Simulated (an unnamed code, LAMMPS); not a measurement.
# How settings change the result for amorphous poly(vinyl chloride) (as short chains C22Cl10H36) at 300 K (136 atoms), part 3 of 3

One fixed geometry of amorphous poly(vinyl chloride) (as short chains C22Cl10H36) at 300 K (136 atoms) is solved on a ladder of settings. A setting counts as converged where the r.m.s. difference of forces stays under 1 % of the r.m.s. force.

unnamed code; Kohn-Sham DFT, PBE+D3(BJ), PAW (set soft_2), plane waves.

The cell: 44 C, 20 Cl and 72 H. The network of contacts between molecules at the start is that of the classical potential that made the cell. The density was typed from a rule of thumb and may lie off the real one at this temperature. Only the Γ point is sampled, in a cell whose shortest periodic width is 12 Å.

So far. Step 9 (JTH PAW set (930 eV)): Forces differ from the reference by 8.3 meV/Å r.m.s., 0.96 % of their size; the pressure by -0.046 GPa and the gap by -0.0058 eV. It took 1.7 min and 12 cycles; the reference's time can't be set against it, since the two runs asked for unlike analyses. Step 10 (A changed input): The fault in the input: levels asked of a truncated density matrix (support_functions.accuracy = "low" and support_functions.density_matrix.truncated = {}).

## Step 11: Changed: basis.ecutrho_ratio = 9

Changed here: basis.ecutrho_ratio = 9.

This step: Kohn-Sham DFT, PBE+D3(BJ), PAW (set soft_2), plane waves (unnamed code).

Contents of input.yaml:

```yaml
crystal:
  lattice:
    - [11.63823, 0.0, 0.0]
    - [0.0, 11.63823, 0.0]
    - [0.0, 0.0, 11.63823]
  atoms:
    [... the 136 atom lines of step 3 ...]
kpoints:
  mp_grid: { grid: [1, 1, 1] }
hamiltonian:
  xc: pbe
  dispersion: d3bj
scf:
  occupations: { method: gaussian, width: 0.025 }
output:
  forces: true
  stress: true
  populations: true
  dos:
    method: { smearing: { sigma: 0.08 } }
    de: 0.1
    projected: { site_lists: { C: [C], Cl: [Cl], H: [H] } }
  eigenvalues: true
basis:
  ecutrho_ratio: 9
```

The run is started by

```
$ dft run input.yaml --threads 4 --pin off --max-ram 8192MiB --backend cpu --events-out ev --progress --plain --runs-dir out
```

Numbers of over 12 decimals in the logs are rounded to 6 here.

The log of the run:

```text
[...]
Crystal: 136 atoms, lattice volume = 1576.380 Å³
Basis set: ecut = 420 eV, 31031 PW (Γ), exchange–correlation on 240×240×240 points (8 copies of the dense FFT grid, shifted against one another)
Bands: 330, of which v1, the nominal top of the filled ones, is band 194 counted from 1 (193 counted from 0)
Symmetry: 1 space group operations
[...]
k-points: 1
[...]
SCF iter   1: F=—  HF=-33803.378379 eV  |F-HF|=—  |Δ(HF+E_count)|=         —  Δρ=3.49e-3  dr2=3.06e-1  ethr=1.77e-3  ⟨swp⟩=6.0  Hψ=1491  notcnv=0  defer=40
[...]
SCF iter   7: F=—  HF=-33803.329359 eV  |F-HF|=—  |Δ(HF+E_count)|=   2.23e-4  Δρ=6.49e-6  dr2=7.32e-7  ethr=2.65e-9  ⟨swp⟩=2.0  Hψ=508  notcnv=0  defer=131
SCF iter   8: F=-33803.329359 eV  HF=-33803.329359 eV  |F-HF|=5.84e-9  |Δ(HF+E_count)|=   5.22e-7  Δρ=2.05e-6  dr2=8.54e-8  ethr=2.58e-11  ⟨swp⟩=15.0  Hψ=2024  notcnv=0
SCF 1 converged in 8 iterations: F = -33803.329359 eV  dr2 = 8.54e-8
[...]
SCF converged after 8 iterations
Free energy (F): -33803.329359 eV
[...]
Internal energy: -33803.329359 eV  (E = F + TS)
E sigma→0 (E₀):  -33803.329359 eV
Fermi energy:    2.313426 eV
[...]
Σ components = -33803.329359   (vs F -33803.329359, Δ=0.00e0)
--- Forces (eV/Å), atoms counted from 1 ---
  atom   1  C     -1.36934756    -1.22864622     0.65731880
  atom   2  C      1.62290863     0.47023972     0.51329194
  atom   3  C     -0.12771022     0.36482881    -0.19309210
  atom   4  Cl     0.15773476    -0.31552646    -0.24311794
[...]
atom 136  H      0.52147410    -1.14632997     0.51352970
  max |Σ_I F_I| component: 3.27e-4 eV/Å
--- Stress (GPa, compression-positive) ---
        1.953882      -0.456778      -0.285159
       -0.456778       1.627468      -0.862905
       -0.285159      -0.862904       1.460786
  P = ⅓ Tr σ = 1.6807 GPa (16.807 kbar)
--- Band table (eV) ---
[...]
--- Löwdin populations: 136 sites ---
  site symbol       q [e]
     0      C      4.4521
     1      C      4.2389
     2      C      4.0294
[...]
135      H      0.7952
  spilling = 0.010146 (of n_electrons = 388.000000)
```

Elapsed: 20 s, on 4 threads of Arm Neoverse V2, shared host; peak memory 2.7 GiB; 76 s of CPU time.

Forces differ from the reference by 0.003 meV/Å r.m.s., 4.0e-4 % of their size.

## Step 12: The ladder side by side

Differences are against the plane-wave reference (Kohn-Sham DFT, PBE+D3(BJ), PAW (set soft_2), plane waves), whose r.m.s. force component is 0.865 eV/Å. Energies are set beside the reference only for runs with its functional, potentials and electron count. The program adds a Pulay correction for the finite basis to its stress, so pressure follows the cutoff otherwise than in a code without one. Times are for 4 threads of Arm Neoverse V2, shared host. The reference's time includes ELF and grids, which some other runs skip.

| run | Δ force, r.m.s. (meV/Å) | share of r.m.s. force (%) | Δ energy (meV/atom) | Δ pressure (GPa) | Δ gap (eV) | cycles | time | host memory (GiB) |
| --- | --- | --- | --- | --- | --- | --- | --- | --- |
| reference | - | - | - | - | - | 8 | 18 s | 1.8 |
| functional revPBE+D3(BJ) | 62.9 | 7.28 | - | 0.256 | 0.0835 | 9 | 19 s | 1.8 |
| cutoff 200 eV | 505 | 58.4 | 654 | 3.90 | -0.0384 | 9 | 8.1 s | 0.78 |
| support functions low | 5.48 | 0.634 | -2.75 | -0.0152 | -1.0e-4 | 10 | 68 s | 2.0 |
| dispersion D4 | 2.81 | 0.325 | - | 0.0808 | 0 | 8 | 19 s | 1.8 |
| functional PBEsol+D3(BJ) | 136 | 15.7 | - | -0.788 | -0.0695 | 9 | 18 s | 1.8 |
| JTH PAW set (930 eV) | 8.28 | 0.958 | - | -0.0462 | -0.0058 | 12 | 1.7 min | 6.5 |
| basis.ecutrho_ratio = 9 | 0.003 | 4.0e-4 | -0.0016 | 0 | 0 | 8 | 20 s | 2.7 |

## Step 13: What the reference run shows

With the settings judged, the reference run is read for its physics.

Length of the force by element:

| element | coordination | atoms | mean length of the force (eV/Å) | spread | least | most |
| --- | --- | --- | --- | --- | --- | --- |
| C | all | 44 | 1.82 | 0.896 | 0.432 | 4.52 |
| Cl | all | 20 | 1.01 | 0.605 | 0.151 | 2.17 |
| H | all | 72 | 1.04 | 0.509 | 0.211 | 2.32 |

Intrinsic-atomic-orbital charges by element:

| element | coordination | atoms | mean charge (e) | spread | least | most |
| --- | --- | --- | --- | --- | --- | --- |
| C | all | 44 | -0.245 | 0.140 | -0.545 | -0.0757 |
| Cl | all | 20 | -0.112 | 0.0208 | -0.162 | -0.0761 |
| H | all | 72 | 0.181 | 0.0139 | 0.144 | 0.203 |

States in the cell by windows of 1 eV, zero at the Fermi level; the larger projections on atomic orbitals stand beside the total:

| from (eV) | to (eV) | total | C p | Cl p | H s | C s | Cl s |
| --- | --- | --- | --- | --- | --- | --- | --- |
| -18 | -17 | 17.5 | 2.3 | 0.4 | 0.7 | 3.9 | 10.1 |
| -17 | -16 | 0.0 | 0.0 | 0.0 | 0.0 | 0.0 | 0.0 |
| -16 | -15 | 22.0 | 3.7 | 0.1 | 2.1 | 6.6 | 9.4 |
| -15 | -14 | 14.0 | 3.0 | 0.1 | 2.1 | 5.7 | 2.9 |
| -14 | -13 | 8.0 | 2.1 | 0.1 | 1.6 | 3.8 | 0.4 |
| -13 | -12 | 8.0 | 2.2 | 0.4 | 1.3 | 3.1 | 1.0 |
| -12 | -11 | 11.6 | 3.4 | 0.7 | 2.5 | 3.7 | 1.0 |
| -11 | -10 | 21.8 | 7.2 | 1.6 | 5.7 | 5.5 | 1.4 |
| -10 | -9 | 3.0 | 1.1 | 0.3 | 0.7 | 0.6 | 0.2 |
| -9 | -8 | 29.1 | 18.5 | 4.1 | 4.5 | 0.4 | 1.1 |
| -8 | -7 | 31.9 | 19.8 | 5.8 | 4.5 | 0.5 | 0.8 |
| -7 | -6 | 31.9 | 18.9 | 6.1 | 5.8 | 0.5 | 0.3 |
| -6 | -5 | 47.8 | 25.3 | 11.1 | 10.3 | 0.5 | 0.2 |
| -5 | -4 | 38.9 | 19.0 | 9.5 | 9.9 | 0.2 | 0.1 |
| -4 | -3 | 56.3 | 7.2 | 45.0 | 3.1 | 0.6 | 0.0 |
| -3 | -2 | 23.7 | 4.1 | 18.2 | 1.1 | 0.1 | 0.0 |
| -2 | 2 | 0.0 | 0.0 | 0.0 | 0.0 | 0.0 | 0.0 |
| 2 | 3 | 10.8 | 3.3 | 2.6 | 1.4 | 1.3 | 0.4 |
| 3 | 4 | 35.2 | 10.2 | 7.2 | 5.8 | 3.6 | 1.3 |
| 4 | 5 | 23.5 | 4.3 | 1.2 | 6.8 | 2.4 | 0.2 |

The curve was stored every 0.100 eV, coarse against its broadening of 0.08 eV, so these counts are rough.

Between -19 and -18 eV lie 23 more states.

The levels nearest the highest filled one (over half full), pooled over k-points and spins:

| level less the highest filled one (eV) | occupation |
| --- | --- |
| -0.236 | 2 |
| -0.162 | 2 |
| -0.138 | 2 |
| -0.0834 | 2 |
| -0.0554 | 2 |
| 0 | 2 |
| 5.02 | 0 |
| 5.24 | 0 |
| 5.26 | 0 |
| 5.33 | 0 |
| 5.40 | 0 |
| 5.53 | 0 |

Electrostatic potential energy in the bc plane at fractional x = 0.326, with atoms of C and Cl and H within 0.2 Å of it. With pseudopotentials it is smooth inside the atoms' cores, unlike the true potential.

Ten even steps from '0' (-42 eV) to '9' (7 eV), each cell a mean:
```
999999999999999999999999999998778
999999999999986579999999999998668
999999998999973258999999999997248
999999952799986578998689999998679
999999976899998678984169999999999
999999999999985116865689999999999
999999999999985126754789999999999
999999866799998778877678988999999
999998400379999999973016744799999
899998300279999999972005511689986
699999744699999999987568766788862
799999999999999999999999985357512
799999999999999999999999973027523
357579999999998999999999986578875
005359999999742479999999999999961
137999999998400048999999999999983
889999999999500058999999999999998
999999999999865689999999746999999
999999999999988899999999857999999
999999999997789998789999989999999
999999999997799985169999888888899
999999999999999998789998644652258
999999999999999999999986433630038
999999999999999999999998877874478
```
Columns run along b (11.6 Å; values clipped at the 3rd and 97th percentile), rows up along c (11.6 Å). Atoms in or near the plane, at fractional coordinates: C at (0.01, 0.38), C at (0.65, 0.61), C at (0.90, 0.06), Cl at (0.43, 0.33), H at (0.11, 0.40), H at (0.98, 0.56), H at (0.64, 0.81), H at (0.24, 0.84), H at (0.92, 0.88), H at (0.77, 0.25), H at (0.55, 0.14).

ELF in the bc plane at fractional x = 0.326, with atoms of C and Cl and H within 0.2 Å of it. It is the smooth field of the valence electrons, not physical close to the nuclei.

Ten even steps from '0' (0.01 × 1e-1) to '9' (9.97 × 1e-1), each cell a mean:
```
116997100002567765300001110025653
214762012004789998620000000037885
101100489502788888401320000059997
000003899921467764127984000038995
011003799820135653269998100002420
232000233100146655568985000000000
121000111100158766656641012320000
000024666530025643358853247762000
300168876762001100146457668872024
950168876874000000144248756740389
961048888884000000146545557632699
730003688751000000023210256546667
632430123200022200000000268667657
768996100003677763100000278863478
159998200047888887510000024420254
567873000058874798610000000000266
864210000036775787400001343100378
641000000002467652000016999600147
100000000013443211220016999500000
000000000169973137984002453100110
200000000189982169996002333234555
610000000058740048983048865774588
300000000000000002320289986872377
103674100000011100000168864556663
```
Columns run along b (11.6 Å), rows up along c (11.6 Å). Atoms in or near the plane, at fractional coordinates: C at (0.01, 0.38), C at (0.65, 0.61), C at (0.90, 0.06), Cl at (0.43, 0.33), H at (0.11, 0.40), H at (0.98, 0.56), H at (0.64, 0.81), H at (0.24, 0.84), H at (0.92, 0.88), H at (0.77, 0.25), H at (0.55, 0.14).

Mean intrinsic-atomic-orbital charges: C -0.25, Cl -0.11, H +0.18 e. The largest share in the top eV of filled states is Cl p (79 % of the projected weight), and in the lowest eV of empty states C p (37 % of the projected weight).

## Step 14: Distances and neighbours

These statistics describe the geometry on which the runs were made.

Density 1.38 g/cm³, 11.59 Å³ an atom.

Pair distribution functions g(r), in bins of 0.2 Å:

| r (Å) | total | H-H | H-C | H-Cl | C-C | C-Cl | Cl-Cl |
| --- | --- | --- | --- | --- | --- | --- | --- |
| 1.00 | 2.44 | 0.00 | 7.10 | 0.00 | 0.00 | 0.00 | 0.00 |
| 1.20 | 1.64 | 0.00 | 4.77 | 0.00 | 0.00 | 0.00 | 0.00 |
| 1.40 | 0.12 | 0.00 | 0.00 | 0.00 | 1.19 | 0.00 | 0.00 |
| 1.60 | 1.18 | 0.35 | 0.00 | 0.00 | 10.35 | 0.00 | 0.00 |
| 1.80 | 1.00 | 2.04 | 0.00 | 0.00 | 0.00 | 4.50 | 0.00 |
| 2.00 | 0.42 | 0.12 | 1.13 | 0.00 | 0.00 | 0.00 | 0.00 |
| 2.20 | 1.85 | 0.93 | 4.41 | 0.51 | 0.00 | 0.00 | 0.00 |
| 2.40 | 0.94 | 1.71 | 0.38 | 1.30 | 1.18 | 0.00 | 0.00 |
| 2.60 | 1.52 | 1.53 | 1.09 | 1.51 | 2.82 | 1.94 | 0.00 |
| 2.80 | 1.34 | 1.08 | 1.42 | 2.32 | 0.00 | 1.96 | 0.00 |
| 3.00 | 1.02 | 1.68 | 0.62 | 1.79 | 0.14 | 0.46 | 0.00 |
| 3.20 | 0.71 | 0.84 | 0.41 | 1.27 | 0.51 | 0.90 | 0.00 |
| 3.40 | 0.60 | 0.60 | 0.42 | 0.87 | 0.11 | 1.11 | 1.62 |
| 3.60 | 0.72 | 0.50 | 0.52 | 1.51 | 0.05 | 1.30 | 1.46 |
| 3.80 | 0.72 | 0.84 | 0.48 | 0.86 | 0.81 | 0.74 | 1.29 |
| 4.00 | 0.74 | 0.57 | 0.84 | 0.68 | 0.70 | 0.89 | 1.56 |
| 4.20 | 0.87 | 0.79 | 1.09 | 0.91 | 0.22 | 1.05 | 0.52 |
| 4.40 | 0.85 | 0.92 | 0.79 | 0.81 | 0.44 | 1.18 | 1.94 |
| 4.60 | 0.97 | 0.91 | 0.83 | 1.17 | 0.94 | 1.32 | 1.04 |
| 4.80 | 0.94 | 1.05 | 0.92 | 0.77 | 0.56 | 1.42 | 0.81 |
| 5.00 | 1.09 | 1.12 | 1.10 | 1.06 | 1.06 | 1.05 | 1.00 |
| 5.20 | 1.09 | 1.17 | 1.07 | 1.11 | 1.17 | 0.87 | 0.93 |
| 5.40 | 1.05 | 1.07 | 1.07 | 1.02 | 0.98 | 1.07 | 0.85 |
| 5.60 | 0.99 | 0.96 | 0.92 | 0.98 | 1.28 | 0.98 | 1.31 |

Bonds by pair of elements; cutoffs follow the first minimum of g(r), held within bounds set by covalent radii, and pairs that aren't listed don't count as bonded:

| pair A-B | cutoff (Å) | bonds | mean length (Å) | spread (Å) | shortest (Å) | B about A | A about B |
| --- | --- | --- | --- | --- | --- | --- | --- |
| H-C | 1.34 | 72 | 1.10 | 0.032 | 1.04 | 1 | 1.64 |
| C-C | 1.85 | 42 | 1.53 | 0.029 | 1.46 | 1.91 | 1.91 |
| C-Cl | 2.17 | 20 | 1.78 | 0.034 | 1.73 | 0.455 | 1 |

How many atoms have how many bonded neighbours:

| element | mean | 1 | 4 |
| --- | --- | --- | --- |
| C | 4 | 0 | 44 |
| Cl | 1 | 20 | 0 |
| H | 1 | 72 | 0 |

By these cutoffs all C atoms have 4, all Cl atoms have 1 and all H atoms have 1 bonded neighbour.

The surroundings of Cl72, one of the 20 Cl atoms, nearest first, numbered as they follow in the input and with coordinates relative to it.

| atom | x | y | z | distance (Å) | bonds | intrinsic-atomic-orbital charge (e) | Fx | Fy | Fz (eV/Å) |
| --- | --- | --- | --- | --- | --- | --- | --- | --- | --- |
| Cl72 | 0.00 | 0.00 | 0.00 | 0.00 | 1 | -0.10 | -0.53 | -0.18 | -0.40 |
| C71 | 1.30 | 0.61 | 1.03 | 1.77 | 4 | -0.12 | -1.40 | -0.12 | 3.39 |
| H106 | 2.19 | 0.32 | 0.57 | 2.29 | 1 | 0.19 | 1.61 | -0.57 | -0.87 |
| H125 | 1.90 | -0.07 | -1.67 | 2.53 | 1 | 0.18 | -0.42 | -0.50 | 0.60 |
| C70 | 1.27 | 2.08 | 1.23 | 2.73 | 4 | -0.31 | -2.36 | 1.87 | -3.38 |
| C73 | 1.28 | 0.04 | 2.47 | 2.78 | 4 | -0.31 | 2.89 | -0.47 | 0.17 |
| H109 | 0.89 | -1.95 | 1.81 | 2.81 | 1 | 0.18 | 0.00 | -0.23 | -0.01 |
| H58 | -2.34 | -1.66 | 0.03 | 2.87 | 1 | 0.19 | 0.80 | 0.04 | -0.43 |
| H103 | 1.10 | 2.46 | -1.01 | 2.88 | 1 | 0.14 | 0.98 | 0.79 | 1.57 |
| H105 | 0.20 | 2.53 | 1.46 | 2.93 | 1 | 0.15 | 1.71 | -1.10 | -0.35 |
| H56 | -2.83 | 0.46 | 0.87 | 3.00 | 1 | 0.19 | -0.34 | -0.48 | 0.04 |

The column of bonds counts only the pairs H-C within 1.34 Å, C-C within 1.85 Å, C-Cl within 2.17 Å; other neighbours, such as metal atoms beside each other in a compound, aren't counted, and periodic images can show an atom twice.

## Step 15: Outcome

```
free energy per atom                             : -248.5539 eV/atom
pressure                                         : 1.681 GPa
r.m.s. force component                           : 0.8649 eV/Å
gap (highest filled to lowest empty level) : 5.019 eV
wall time of the 8 DFT runs                      : 4.6 min
```

In words: No finished run tests a higher cutoff or a denser k-mesh on its own, so convergence there is open. Of the numerical variants, basis.ecutrho_ratio = 9 (4.0e-4 %) and support functions low (0.63 %) stay within 1 % of the reference; cutoff 200 eV (58 %) lies over 1 %. Among the changes of functional, dispersion, potentials or spin set against this reference, functional PBEsol+D3(BJ) moves the forces most, by 136 meV/Å r.m.s. (16 %). At 136 atoms the run with support functions low takes roughly 3.8 times the time of plane waves (whose run also made extra analyses, so the like-for-like ratio is larger), in 10 SCF cycles against 8. Differences between support functions and plane waves include what basis error the plane-wave run still has.

Between filled and empty levels lie 5.02 eV (at Γ alone); a semilocal functional tends to put such gaps too low. In a disordered cell it changes from sample to sample, and tail or defect levels can set it. With the cutoffs above, all C atoms have 4, all Cl atoms have 1 and all H atoms have 1 bonded neighbour.

**Limits.** The force components of 0.86 eV/Å r.m.s. hold both thermal displacement and the mismatch between the potential that made the cell and DFT, above all in bond lengths inside molecules. The pressure of 1.7 GPa is that of one thermal frame, in which the classical model's bond lengths enter as well as the volume, without the kinetic term and with the strain of bonds inside molecules.

[Logs are printed without paths, hosts, clocks, repeated set-up lines and the standing remarks that a program may print on its own settings, such as how far it seeks lower states.]

[Hosts, paths, dates, database ids (printed as entryN), source tags and the programs' standing remarks are cut or masked in the printed files.]
